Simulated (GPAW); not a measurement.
Records of electronic-structure calculations.

```json
{"subject": "Work function of 1T-CdBrI monolayer at several levels", "lattice_ang": [[4.2054, -0.0, 0.0], [-2.1027, 3.642, 0.0], [0.0, 0.0, 19.2702]], "atoms": [["I", 0.6667, 0.3333, 0.4151], ["Cd", 1.0, 0.0, 0.5065], ["Br", 0.3333, 0.6667, 0.5849]], "method": "GPAW, PAW setups; slab in vacuum (and 2 further levels or steps)", "program": "GPAW 26.7.0", "settings_of_one_run": "mode pw, cutoff 400 eV, PBE, k mesh (9, 9), fermi-dirac smearing, smearing width 0.05 eV, nbands 160, dipole on, probe 5.8 Å, vac 8 Å", "cost": "9 runs, 8.5 min in all on 1 thread of AMD EPYC 9R14 (Zen 4), shared host (the runs of this entry)", "notes": "The levels nearest the Fermi level on the mesh lie 2.56 eV apart, so the slab is gapped there: the smearing puts the Fermi level inside the gap, and from either face the ionisation energy is the work function plus 1.6 eV. Both are Kohn-Sham levels on the mesh, and semilocal gaps are too small, so the affinity tends to come out too large and the ionisation energy too small. Work functions of a gapped slab move with the place of the Fermi level in the gap; over the runs without a planted fault the highest filled level on the mesh lies 6.55 (revPBE) to 6.92 eV (vdW-DF2) under the upper vacuum level. The relaxation of atoms and cell ran in a fully periodic cell without the dipole layer, so the atoms of this polar layer felt a small spurious field. The layer’s cell and atoms come from the relaxation; spin-orbit coupling and temperature are left out.", "results": {"work_function_upper_and_lower_face_fermi_level_placed_in_the_gap_by_the_smearing": "5.056 and 4.742 eV", "ionisation_energy_from_the_upper_face_highest_filled_level_on_the_mesh": "6.62 eV", "electron_affinity_from_the_upper_face_lowest_empty_kohn_sham_level_on_the_mesh": "4.06 eV", "dipole_along_the_normal": "-0.0266 e Å"}}
```

[Logs are printed without paths, hosts, clocks, repeated set-up lines and the standing remarks that a program may print on its own settings, such as how far it seeks lower states.]

[Hosts, paths, dates, database ids (printed as entryN), source tags and the programs' standing remarks are cut or masked in the printed files.]
